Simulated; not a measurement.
# Simulated STM of Pd(110)-(2x1)-P, hollow site, part 2 of 2

Wanted: filled- and empty-state images of Pd(110)-(2x1)-P, hollow site.

Plane-wave DFT, PBE-D3(BJ), built-in PAW (the session's first sound run).

So far, work function, upper face (eV): step 2 (relaxing the slab, PBE D3(BJ)) 5.01; step 3 (band densities for the images, PBE D3(BJ)) 5.02; step 4 (another functional: hamiltonian.xc = "lda") 5.33.

## (5) Another functional: hamiltonian.xc = "rpbe"

This step: plane-wave DFT, RPBE, built-in PAW; Tersoff-Hamann images, but for the change named below.

The geometry is kept and the functional is RPBE; other changes against the main runs: but for the change named below files and no dispersion term, which doesn't act on the electrons.

Input file input.yaml:

```yaml
crystal:
  lattice:
    - [3.89, 0.0, 0.0]
    - [0.0, 5.5012907576, 0.0]
    - [0.0, 0.0, 23.2881366765]
  atoms:
    - { symbol: Pd, position: [0.0, 0.0, 0.364992705] }
    - { symbol: Pd, position: [0.0, 0.5, 0.364992705] }
    - { symbol: Pd, position: [0.5, 0.25, 0.424049499] }
    - { symbol: Pd, position: [0.5, 0.75, 0.424049499] }
    - { symbol: Pd, position: [0.0, -0.0043643429, 0.4844950283] }
    - { symbol: Pd, position: [0.0, 0.5043643429, 0.4844950283] }
    - { symbol: Pd, position: [0.5, 0.25, 0.539228206] }
    - { symbol: Pd, position: [0.5, 0.75, 0.5504368856] }
    - { symbol: Pd, position: [0.0, 0.0042920377, 0.6117303005] }
    - { symbol: Pd, position: [0.0, 0.4957079623, 0.6117303005] }
    - { symbol: P, position: [0.5, 0.25, 0.6338184268] }
kpoints:
  mp_grid: { grid: [16, 12, 1] }
hamiltonian:
  xc: rpbe
scf:
  occupations: { method: fermi_dirac, width: 0.05 }
  convergence: { dr2_threshold: 1.0e-09 }
  n_extra_bands: 23
efield:
  axis: 3
  dipole_correction: true
  ramp_position: 0.97
  ramp_width: 0.06
output:
  band_densities: [{ e_range: [-0.7, 0] }, { e_range: [0, 0.7] }]
  write_potential: true
  write_density: true
  volumetric_format: npy
```

Started as:

```sh
> dft run input.yaml --threads 4 --pin off --max-ram 6144MiB --backend cpu --events-out ev --progress --plain --runs-dir out
```

It took 1.7 min on 4 threads of Intel Xeon Platinum 8488C (Sapphire Rapids), shared host; peak memory 3.9 GiB.

This step gave:

* energy at zero smearing: -70563.1902 eV
* work function, upper face: 4.879 eV
* work function, lower face: 4.544 eV
* dipole along the normal: -0.03956 e·Å
* decay constant at -0.7 V: 1.281 Å⁻¹
* decay constant at +0.7 V: 1.219 Å⁻¹
* step between the vacuum levels: 0.3345 eV

Tip height over the top atom over a1 and a2. Constant current at the density 1.570e-05 e/Å^3, sample bias -0.7 V.

Values in Å, 12 rows by 16 columns, each cell a mean:
```
3.50 3.49 3.48 3.46 3.44 3.41 3.39 3.38 3.38 3.38 3.40 3.42 3.45 3.47 3.48 3.49
3.46 3.46 3.44 3.41 3.38 3.34 3.30 3.28 3.28 3.29 3.32 3.35 3.39 3.42 3.45 3.46
3.44 3.43 3.41 3.38 3.34 3.30 3.26 3.23 3.22 3.24 3.27 3.31 3.36 3.40 3.42 3.44
3.45 3.44 3.43 3.39 3.36 3.32 3.28 3.25 3.25 3.26 3.29 3.33 3.37 3.41 3.43 3.45
3.48 3.48 3.46 3.44 3.41 3.38 3.36 3.34 3.34 3.34 3.37 3.39 3.42 3.45 3.47 3.48
3.51 3.51 3.50 3.49 3.48 3.46 3.45 3.45 3.45 3.45 3.46 3.47 3.48 3.50 3.51 3.51
3.53 3.54 3.54 3.54 3.54 3.55 3.55 3.56 3.56 3.56 3.55 3.55 3.54 3.54 3.54 3.53
3.54 3.54 3.55 3.57 3.58 3.60 3.61 3.62 3.62 3.62 3.61 3.59 3.58 3.56 3.55 3.54
3.54 3.54 3.56 3.58 3.60 3.62 3.64 3.65 3.66 3.65 3.64 3.62 3.59 3.57 3.55 3.54
3.54 3.54 3.56 3.58 3.60 3.61 3.63 3.64 3.64 3.64 3.62 3.61 3.59 3.57 3.55 3.54
3.54 3.54 3.54 3.55 3.56 3.57 3.58 3.58 3.59 3.58 3.58 3.57 3.56 3.55 3.54 3.54
3.53 3.52 3.52 3.51 3.51 3.50 3.50 3.50 3.50 3.50 3.50 3.51 3.51 3.52 3.52 3.52
```
Columns: a1 from 0 to 0.963; rows upwards: a2 from 0 to 0.95.

Tip height over the top atom over a1 and a2. Constant current at the density 2.367e-05 e/Å^3, sample bias +0.7 V.

Values in Å, 12 rows by 16 columns, each cell a mean:
```
3.50 3.49 3.49 3.48 3.48 3.47 3.47 3.46 3.46 3.46 3.47 3.47 3.48 3.49 3.49 3.50
3.50 3.49 3.49 3.47 3.45 3.44 3.42 3.41 3.41 3.42 3.43 3.44 3.46 3.48 3.49 3.50
3.50 3.49 3.48 3.46 3.44 3.42 3.40 3.39 3.38 3.39 3.41 3.43 3.45 3.47 3.49 3.50
3.50 3.49 3.48 3.47 3.45 3.43 3.41 3.40 3.40 3.40 3.42 3.43 3.45 3.47 3.49 3.50
3.50 3.49 3.49 3.48 3.47 3.46 3.45 3.44 3.44 3.44 3.45 3.46 3.47 3.48 3.49 3.50
3.49 3.49 3.49 3.49 3.49 3.50 3.50 3.50 3.50 3.50 3.50 3.50 3.49 3.49 3.49 3.49
3.46 3.47 3.48 3.50 3.52 3.54 3.56 3.57 3.57 3.56 3.55 3.53 3.51 3.49 3.48 3.47
3.43 3.44 3.47 3.50 3.54 3.57 3.59 3.61 3.61 3.60 3.58 3.56 3.52 3.49 3.46 3.44
3.41 3.43 3.46 3.50 3.55 3.58 3.61 3.63 3.63 3.62 3.60 3.57 3.53 3.48 3.45 3.42
3.42 3.44 3.46 3.50 3.54 3.58 3.60 3.62 3.62 3.61 3.59 3.56 3.53 3.48 3.45 3.43
3.45 3.46 3.48 3.50 3.53 3.55 3.57 3.58 3.59 3.58 3.56 3.54 3.52 3.49 3.47 3.46
3.48 3.48 3.49 3.50 3.51 3.52 3.53 3.53 3.53 3.53 3.52 3.51 3.50 3.49 3.48 3.48
```
Columns: a1 from 0 to 0.963; rows upwards: a2 from 0 to 0.95.

The work function comes to 4.88 eV, -0.14 eV from the first level.

## (6) The same run with other settings

This step: plane-wave DFT, PBE-D3(BJ), built-in PAW; Tersoff-Hamann images.

A run with a changed input: it repeats the earlier run that gave the images with kpoints.mp_grid.grid from [16, 12, 1] to [4, 3, 1]; its output block differs too.

Changes to input.yaml since step 5:

```diff
@@ -18,5 +18,6 @@
 kpoints:
-  mp_grid: { grid: [16, 12, 1] }
+  mp_grid: { grid: [4, 3, 1] }
 hamiltonian:
-  xc: rpbe
+  xc: pbe
+  dispersion: d3bj
 scf:
```

Run time: 10 s. Hardware: 4 threads; peak memory 1.5 GiB.

```
                                      quantity  this run  earlier run  difference
                work function, upper face (eV)     4.978        5.015      -0.037
                work function, lower face (eV)     4.678        4.731      -0.052
                 dipole along the normal (e·Å)  -0.03548     -0.03364     -0.0018
                decay constant at -0.7 V (Å⁻¹)     1.314        1.299       0.015
corrugation at -0.7 V, setpoint from 3.5 Å (Å)    0.4697       0.4406       0.029
                decay constant at +0.7 V (Å⁻¹)     1.273        1.240       0.032
corrugation at +0.7 V, setpoint from 3.5 Å (Å)    0.3785       0.2450        0.13
```

What moves beyond 0.01 in its unit (for the dipole 0.5 % and 5e-5 e·Å, for corrugations under 0.1 Å a tenth of their size): corrugation at +0.7 V, setpoint from 3.5 Å (+0.134 Å), dipole along the normal (-0.00184 e·Å), work function, lower face (-0.0523 eV), work function, upper face (-0.0368 eV) and decay constant at +0.7 V (+0.0324 Å⁻¹), among others.

The change shows in the results, which are not taken further.

## (7) The same run with other settings

An input spoilt on purpose, to show how the run answers: it repeats the earlier run that gave the images with scf.n_extra_bands from 23 to 0 and scf.occupations from method: fermi_dirac, width: 0.05 to method: fermi_dirac, width: 0.3, and scf.max_iter set to 100; its output block differs too.

Changes to input.yaml since step 6:

```diff
@@ -18,3 +18,3 @@
 kpoints:
-  mp_grid: { grid: [4, 3, 1] }
+  mp_grid: { grid: [16, 12, 1] }
 hamiltonian:
@@ -23,5 +23,6 @@
 scf:
-  occupations: { method: fermi_dirac, width: 0.05 }
+  occupations: { method: fermi_dirac, width: 0.3 }
   convergence: { dr2_threshold: 1.0e-09 }
-  n_extra_bands: 23
+  n_extra_bands: 0
+  max_iter: 100
 efield:
```

Elapsed: 0.05 s, on 4 threads; peak memory 0.09 GiB.

The input was rejected at the start.

The program's message: “Error: inconsistent input (scf.n_extra_bands, scf.occupations.method): n_bands = 93 leaves no empty band above the 93 bands per channel that the deck's 185 electrons occupy, and the occupations search …”

The fault put into the input: too few bands.

## (8) Outcome

| Item | Value |
| --- | --- |
| work function | 5.02 eV |
| filled states, sample bias -0.2 V, setpoint the mean density at 3.5 Å | corrugation 0.30 Å, highest over P |
| filled states, sample bias -0.7 V, setpoint the mean density at 3.5 Å | corrugation 0.44 Å, highest over P |
| filled states, sample bias -1.5 V, setpoint the mean density at 3.5 Å | corrugation 0.35 Å, highest over P |
| empty states, sample bias +0.2 V, setpoint the mean density at 3.5 Å | corrugation 0.19 Å, highest over P |
| empty states, sample bias +0.7 V, setpoint the mean density at 3.5 Å | corrugation 0.24 Å, highest over P |
| empty states, sample bias +1.5 V, setpoint the mean density at 3.5 Å | corrugation 0.47 Å, highest over P |

What this shows: The bright spots lie over P in the filled states and over P in the empty states, with corrugations from 0.19 to 0.47 Å. Between 3 and 5 Å the density falls as exp(−2κz) with κ from 1.14 to 1.32 Å⁻¹, so the current drops by a factor of 9.8 to 14 per ångström. The Tersoff-Hamann model takes an s-wave tip and leaves out forces between tip and sample. The in-plane cell was held at the value typed in, not relaxed. Spin-orbit coupling is left out, which matters for the bands of elements this heavy.

[Logs are printed without paths, hosts, clocks, repeated set-up lines and the standing remarks that a program may print on its own settings, such as how far it seeks lower states.]

[Hosts, paths, dates, database ids (printed as entryN), source tags and the programs' standing remarks are cut or masked in the printed files.]
